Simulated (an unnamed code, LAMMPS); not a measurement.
## InP with crystalline order left by the classical run (68 atoms) in motion

How do the atoms of InP with crystalline order left by the classical run (68 atoms) move, and what local order do they keep?

Calculated with the unnamed code; Kohn-Sham DFT, PBE, PAW (set soft_2), plane waves.

## Step 1: The starting structure

The cell holds 68 atoms: 34 In and 34 P. Its edges and angles: a = 12.206 Å, b = 12.206 Å, c = 12.206 Å, α = 90.0°, β = 90.0°, γ = 90.0°. 68 atoms (34 In, 34 P) placed at random at 4.53 g/cm³, melted at 2500 K for 10 ps at fixed volume with the Vashishta potential (Branicio, Rino, Gan and Tsuzuki, J. Phys.: Condens. Matter 21, 095002 (2009)). Quenched from 2500 K to 300 K at 20 K/ps and fixed volume, held 5 ps, then minimised at fixed cell.

Limits known from the start: The quench rate of 20 K/ps far exceeds what a furnace or splat quench reaches, so expect more defects and frozen-in strain than in a real sample. The starting topology of bonds comes from the classical model, and needn't be the one that DFT or experiment would give. The Brillouin zone is sampled at Γ only, in a cell whose shortest periodic width is 12 Å.

## Step 2: The classical run that made the cell

A classical potential supplies the starting structure, since it reaches far longer times than DFT.

This step: classical MD, Vashishta potential (Branicio, Rino, Gan and Tsuzuki, J. Phys.: Condens. Matter 21, 095002 (2009)) (LAMMPS 22 Jul 2025 - Update 4).

in.lmp reads:

```
# melt-quench of In34P34
units metal
atom_style atomic
boundary p p p
region box block 0 12.2062 0 12.2062 0 12.2062
create_box 2 box
mass 1 114.8180   # In
mass 2 30.9738   # P
create_atoms 1 random 34 668134 NULL overlap 2.15 maxtry 2000
create_atoms 2 random 34 668141 NULL overlap 2.15 maxtry 2000
pair_style vashishta/table 100000 0.2
pair_coeff * * InP.vashishta In P
neigh_modify delay 0 every 1 check yes
thermo_style custom step time temp pe press density
thermo_modify norm yes
timestep 0.001
thermo 100
min_style cg
minimize 1e-4 1e-4 200 2000
reset_timestep 0
velocity all create 2500 668135 mom yes dist gaussian
fix lim all nve/limit 0.05
fix lan all langevin 2500 2500 0.1 668136 zero yes
thermo 500
run 1000 post no
unfix lim
unfix lan
thermo 1666
fix md all nvt temp 2500 2500 0.1
run 10000 post no
unfix md
thermo 11000
fix md all nvt temp 2500 300 0.1
run 110000 post no
unfix md
thermo 2500
fix md all nvt temp 300 300 0.1
run 5000 post no
unfix md
thermo 100
min_style cg
minimize 0 1e-3 2000 20000
write_dump all custom glass.dump id type xs ys zs modify sort id
```

Launch:

```bash
> lmp -in in.lmp -log none -nocite
```

Numbers of over 12 decimals in the logs are rounded to 6 here.

Log:

```text
LAMMPS (22 Jul 2025 - Update 4)
Created orthogonal box = (0 0 0) to (12.2062 12.2062 12.2062)
Created 34 atoms
Created 34 atoms
   Step          Time           Temp          PotEng         Press         Density
         0   0              0              1.2039093      279388.72      4.5260529
        91   0.091          0             -3.216063      -1252.1752      4.5260529
Minimization stats:
  Stopping criterion = energy tolerance
  Energy initial, next-to-last, final =
      1.20390929997743  -3.21574926059033   -3.2160629873734
  Force two-norm initial, final = 104.38026 0.42790494
  Iterations, force evaluations = 91 113
   Step          Time           Temp          PotEng         Press         Density
         0   0              2500          -3.216063       11464.018      4.5260529
       500   0.5            3001.7124     -2.8763426      31610.477      4.5260529
[... 10 lines left out ...]
[... 1 line left out ...]
   Step          Time           Temp          PotEng         Press         Density
[... 11 lines left out ...]
   Step          Time           Temp          PotEng         Press         Density
[... 2 lines left out ...]
    125000   125            302.2523      -3.2702663     -19241.313      4.5260529
    126000   126            322.25135     -3.2640494     -19636.7        4.5260529
   Step          Time           Temp          PotEng         Press         Density
    126000   126            322.25135     -3.2640494     -19636.7        4.5260529
    126064   126.064        322.25135     -3.3119746     -12181.579      4.5260529
Minimization stats:
  Stopping criterion = force tolerance
  Energy initial, next-to-last, final =
     -3.26404939459043  -3.31197457707588  -3.31197457873667
  Force two-norm initial, final = 4.8750883 0.00081542993
  Iterations, force evaluations = 64 125
```

## Step 3: Single point at the start

The forces at the start show how far the geometry lies from a minimum of this functional.

input.yaml reads:

```yaml
crystal:
  lattice:
    - [12.2062, 0.0, 0.0]
    - [0.0, 12.2062, 0.0]
    - [0.0, 0.0, 12.2062]
  atoms:
    - { symbol: In, position: [0.3171, 0.64035, 0.03191] }
    - { symbol: In, position: [0.49689, 0.8797, 0.21892] }
    - { symbol: In, position: [0.65202, 0.62427, 0.02235] }
    - { symbol: In, position: [0.67881, 0.63597, 0.33642] }
    - { symbol: In, position: [0.87787, 0.8779, 0.52081] }
    - { symbol: In, position: [0.17934, 0.38017, 0.16947] }
    - { symbol: In, position: [0.84858, 0.3953, 0.16966] }
    - { symbol: In, position: [0.5028, 0.39398, 0.17594] }
    - { symbol: In, position: [0.34421, 0.13766, 0.33516] }
    - { symbol: In, position: [0.43904, 0.8606, 0.85492] }
    - { symbol: In, position: [0.0051, 0.13007, 0.99994] }
    - { symbol: In, position: [0.50098, 0.39128, 0.83637] }
    - { symbol: In, position: [0.6755, 0.20277, 0.00275] }
    - { symbol: In, position: [0.21102, 0.89214, 0.52379] }
    - { symbol: In, position: [0.34553, 0.13066, 0.00089] }
    - { symbol: In, position: [0.00925, 0.13081, 0.33104] }
    - { symbol: In, position: [0.17375, 0.38137, 0.50042] }
    - { symbol: In, position: [0.6643, 0.62054, 0.67996] }
    - { symbol: In, position: [0.1714, 0.37555, 0.83789] }
    - { symbol: In, position: [0.33686, 0.62217, 0.67028] }
    - { symbol: In, position: [0.67426, 0.20107, 0.66616] }
    - { symbol: In, position: [0.67711, 0.14102, 0.32788] }
    - { symbol: In, position: [0.0144, 0.64028, 0.33361] }
    - { symbol: In, position: [0.50502, 0.40524, 0.49585] }
    - { symbol: In, position: [0.3415, 0.14265, 0.66645] }
    - { symbol: In, position: [0.00453, 0.14116, 0.66535] }
    - { symbol: In, position: [0.19258, 0.89337, 0.17688] }
    - { symbol: In, position: [0.13478, 0.89559, 0.84202] }
    - { symbol: In, position: [0.84854, 0.40575, 0.83815] }
    - { symbol: In, position: [0.84419, 0.39307, 0.4968] }
    - { symbol: In, position: [0.98855, 0.63175, 0.68935] }
    - { symbol: In, position: [0.31838, 0.63855, 0.36207] }
    - { symbol: In, position: [0.01223, 0.64109, 0.00198] }
    - { symbol: In, position: [0.86873, 0.88039, 0.19715] }
    - { symbol: P, position: [0.0168, 0.43149, 0.0475] }
    - { symbol: P, position: [0.01177, 0.43249, 0.3762] }
    - { symbol: P, position: [0.33435, 0.41518, 0.71174] }
    - { symbol: P, position: [0.50957, 0.18109, 0.87676] }
    - { symbol: P, position: [0.36303, 0.91863, 0.04021] }
    - { symbol: P, position: [0.50683, 0.19375, 0.54118] }
    - { symbol: P, position: [0.17403, 0.16736, 0.87959] }
    - { symbol: P, position: [0.33395, 0.4267, 0.37076] }
    - { symbol: P, position: [0.32822, 0.92544, 0.34577] }
    - { symbol: P, position: [0.84738, 0.18565, 0.20658] }
    - { symbol: P, position: [0.52701, 0.67026, 0.19024] }
    - { symbol: P, position: [0.001, 0.93028, 0.68049] }
    - { symbol: P, position: [0.6725, 0.41299, 0.04797] }
    - { symbol: P, position: [0.52742, 0.67029, 0.85663] }
    - { symbol: P, position: [0.02458, 0.92084, 0.04239] }
    - { symbol: P, position: [0.83922, 0.1823, 0.53811] }
    - { symbol: P, position: [0.68734, 0.93162, 0.29597] }
    - { symbol: P, position: [0.19152, 0.67946, 0.52882] }
    - { symbol: P, position: [0.50643, 0.18498, 0.20975] }
    - { symbol: P, position: [0.34219, 0.42984, 0.04273] }
    - { symbol: P, position: [0.17364, 0.1728, 0.53918] }
    - { symbol: P, position: [0.31139, 0.93356, 0.70905] }
    - { symbol: P, position: [0.84315, 0.19345, 0.8792] }
    - { symbol: P, position: [0.01353, 0.41709, 0.70364] }
    - { symbol: P, position: [0.50536, 0.61813, 0.5446] }
    - { symbol: P, position: [0.67508, 0.40803, 0.71386] }
    - { symbol: P, position: [0.846, 0.66941, 0.2083] }
    - { symbol: P, position: [0.67785, 0.42666, 0.37296] }
    - { symbol: P, position: [0.86119, 0.62132, 0.86037] }
    - { symbol: P, position: [0.18773, 0.67873, 0.20189] }
    - { symbol: P, position: [0.18013, 0.68621, 0.87532] }
    - { symbol: P, position: [0.99818, 0.91872, 0.35729] }
    - { symbol: P, position: [0.83747, 0.6719, 0.54468] }
    - { symbol: P, position: [0.1772, 0.17118, 0.20792] }
kpoints:
  mp_grid: { grid: [1, 1, 1] }
hamiltonian:
  xc: pbe
scf:
  occupations: { method: fermi_dirac, width: 0.05 }
output:
  forces: true
  stress: true
```

Launch:

```bash
> dft run input.yaml --threads 4 --pin off --max-ram 8192MiB --backend cpu --events-out ev --progress --plain --runs-dir out
```

Log:

```text
Engine: dft, aarch64-unknown-linux-gnu
Pseudopotentials: kind: paw
Pseudopotential: In, paw, valence charge 13, recommended cutoff 420 eV (normal), In.paw
Pseudopotential: P, paw, valence charge 5, recommended cutoff 420 eV (normal), P.paw
[... 5 lines on functional and potentials left out ...]
Crystal: 68 atoms, lattice volume = 1818.618 Å³
Basis set: ecut = 420 eV, 35585 PW (Γ), exchange–correlation on 180×180×180 points (8 copies of the dense FFT grid, shifted against one another)
Bands: 374, of which v1, the nominal top of the filled ones, is band 306 counted from 1 (305 counted from 0)
Symmetry: 1 space group operations
Space group: P1 (ITA 1), of the structure as read, at distance tolerance 1.2e-4 Å
k-points: 1
[... 5 lines on functional and potentials left out ...]
Initial density: superposition of atomic densities (neutral atoms: chi_scale 0, normalization atom), corrected by the library's trained network
Initial wavefunctions: pseudopotential atomic-orbital guess
Functional: x = pbe(κ = 0.804, μ = 0.219515), c = pbe(β = 0.066725)
SCF iter   1: F=—  HF=-216005.915111 eV  |F-HF|=—  |Δ(HF+E_count)|=         —  Δρ=3.52e-3  dr2=6.61e-1  ethr=1.77e-3  ⟨swp⟩=7.0  Hψ=1643  notcnv=0  defer=41
preconditioner: auto → LDOS  [metal: Δε(μ)=0.022 eV  Ē_g=12.522 eV  σ=0.050 eV  W_gap=0.11  n_scr=364 (ndim 8)  ℏωp=21.5 eV  f_vac=0.061  D(μ)=32.31/eV (n_scr^D=178)  β→1.0]
SCF iter   2: F=—  HF=-216005.832365 eV  |F-HF|=—  |Δ(HF+E_count)|=   8.27e-2  Δρ=1.93e-3  dr2=1.74e-1  ethr=1.08e-4  ⟨swp⟩=2.0  Hψ=759  notcnv=0  defer=46
SCF iter   3: F=—  HF=-216005.807120 eV  |F-HF|=—  |Δ(HF+E_count)|=   2.52e-2  Δρ=8.39e-4  dr2=4.42e-2  ethr=2.85e-5  ⟨swp⟩=2.0  Hψ=656  notcnv=0  defer=46
SCF iter   4: F=—  HF=-216005.799708 eV  |F-HF|=—  |Δ(HF+E_count)|=   7.41e-3  Δρ=2.98e-4  dr2=5.65e-3  ethr=7.22e-6  ⟨swp⟩=2.0  Hψ=636  notcnv=0  defer=46
SCF iter   5: F=—  HF=-216005.798961 eV  |F-HF|=—  |Δ(HF+E_count)|=   7.47e-4  Δρ=1.47e-4  dr2=1.42e-3  ethr=9.24e-7  ⟨swp⟩=3.0  Hψ=742  notcnv=0  defer=46
SCF iter   6: F=—  HF=-216005.798744 eV  |F-HF|=—  |Δ(HF+E_count)|=   2.16e-4  Δρ=6.72e-5  dr2=2.73e-4  ethr=2.32e-7  ⟨swp⟩=2.0  Hψ=431  notcnv=0  defer=46
SCF iter   7: F=—  HF=-216005.798743 eV  |F-HF|=—  |Δ(HF+E_count)|=   9.24e-7  Δρ=2.93e-5  dr2=4.93e-5  ethr=4.45e-8  ⟨swp⟩=2.0  Hψ=416  notcnv=0  defer=46
SCF iter   8: F=—  HF=-216005.800780 eV  |F-HF|=—  |Δ(HF+E_count)|=   2.04e-3  Δρ=1.26e-5  dr2=9.60e-6  ethr=8.05e-9  ⟨swp⟩=2.0  Hψ=446  notcnv=0  defer=46
SCF iter   9: F=—  HF=-216005.800779 eV  |F-HF|=—  |Δ(HF+E_count)|=   7.76e-7  Δρ=5.39e-6  dr2=1.73e-6  ethr=1.57e-9  ⟨swp⟩=2.0  Hψ=639  notcnv=0  defer=46
SCF iter  10: F=—  HF=-216005.800779 eV  |F-HF|=—  |Δ(HF+E_count)|=   1.57e-7  Δρ=2.55e-6  dr2=4.06e-7  ethr=2.83e-10  ⟨swp⟩=2.0  Hψ=630  notcnv=0  defer=46
SCF iter  11: F=-216005.800779 eV  HF=-216005.800779 eV  |F-HF|=6.73e-8  |Δ(HF+E_count)|=   4.55e-8  Δρ=1.25e-6  dr2=8.67e-8  ethr=1.63e-11  ⟨swp⟩=4.0  Hψ=1098  notcnv=0
SCF 1 converged in 11 iterations: F = -216005.800779 eV  dr2 = 8.67e-8
  greatest PAW one-centre occupation: 0.983 electrons in one spin orbital (limit 2), on the In atom at site 22 (counted from 0), in its partial waves of l = 2
SCF converged after 11 iterations
Free energy (F): -216005.800779 eV
Harris-Foulkes:  -216005.800779 eV  (|F-HF|=6.73e-8)
Internal energy: -216005.522130 eV  (E = F + TS)
E sigma→0 (E₀):  -216005.661454 eV
Entropy (-TS):   -0.278649 eV (-4.098 meV/atom)
Fermi energy:    6.377420 eV
--- Per-component energies (eV) ---
  E_band       = -2124.611847
  E_kinetic    = 10557.512114
  E_local      = -52846.783847  (includes V_loc(G=0)·N_el)
  E_nonlocal   = 13646.355292
  E_hartree    = 21233.844806
  E_xc         = -9361.765289
  E_vxc        = -5376.257182  (∫ρ·V_xc dr)
  E_paw        = -160628.043187  (= ΣΔE_a)
  E_vpaw       = -10573.126972  (= ΣTr[D̂ρ^β])
  E_aug_tail   = 0.000979  (compensation charges beyond the density's cutoff)
  E_ewald      = -38606.642999
  E_smearing   = -0.278649  (= −TS)
  E_closure    = -0.000000  (closes the sum)
  Σ components = -216005.800779   (vs F -216005.800779, Δ=0.00e0)
--- Forces (eV/Å), atoms counted from 1 ---
  atom   1  In     0.08234151    -0.29127746     0.05281618
  atom   2  In     0.19170402     0.06926577    -0.45375685
  atom   3  In     0.22980863     0.14413613    -0.04078686
  atom   4  In     0.11123150    -0.17264169     0.31013899
  atom   5  In    -0.47148178    -0.18754411    -0.18699447
  atom   6  In     0.00132994    -0.24373214     0.37941588
  atom   7  In    -0.01640726    -0.10921186     0.25190186
  atom   8  In    -0.08738977    -0.02975665     0.32526246
  atom   9  In    -0.07059893    -0.08448744     0.22703431
  atom  10  In     0.36555816    -0.29381170     0.04424251
  atom  11  In    -0.17359645    -0.05382727     0.36710555
  atom  12  In    -0.05209268    -0.06724818     0.23945674
  atom  13  In    -0.05943011     0.06024738     0.18533441
  atom  14  In    -0.59986481    -0.22963469     0.00466079
[...]
atom  67  P     -0.77968091    -0.14017346    -0.04983212
  atom  68  P      0.05037626     0.33408937    -0.12030043
  max |Σ_I F_I| component: 3.94e-5 eV/Å
--- Stress (GPa, compression-positive) ---
        0.740399       0.015395       0.343381
        0.015395      -2.330872       0.115394
        0.343381       0.115394       0.041905
  P = ⅓ Tr σ = -0.5162 GPa (-5.162 kbar)
```

Wall time 17 s (4 threads of Arm Neoverse V2, shared host); peak memory 2.2 GiB; 66 s of CPU time.

Read from the output:

```
free energy            : -216005.8008 eV
free energy per atom   : -3176.5559 eV/atom
SCF cycles             : 11
pressure               : -0.5162 GPa
r.m.s. force component : 0.2758 eV/Å
longest force          : 1.003 eV/Å
Fermi energy           : 6.377 eV
```

The r.m.s. force component of 0.28 eV/Å and the pressure of -0.52 GPa set the starting point.

Neighbours are counted within 2.98 Å (In-P).

Length of the force by element and coordination:

| element | coordination | atoms | mean length of the force (eV/Å) | spread | least | most |
| --- | --- | --- | --- | --- | --- | --- |
| In | all | 34 | 0.351 | 0.129 | 0.0596 | 0.642 |
| In | 3 | 27 | 0.337 | 0.138 | 0.0596 | 0.642 |
| In | 4 | 7 | 0.406 | 0.0631 | 0.312 | 0.497 |
| P | all | 34 | 0.517 | 0.221 | 0.138 | 1.00 |
| P | 3 | 27 | 0.531 | 0.207 | 0.138 | 0.915 |
| P | 4 | 7 | 0.463 | 0.262 | 0.257 | 1.00 |

[end of part 1 of 3]

[Logs are printed without paths, hosts, clocks, repeated set-up lines and the standing remarks that a program may print on its own settings, such as how far it seeks lower states.]

[Hosts, paths, dates, database ids (printed as entryN), source tags and the programs' standing remarks are cut or masked in the printed files.]
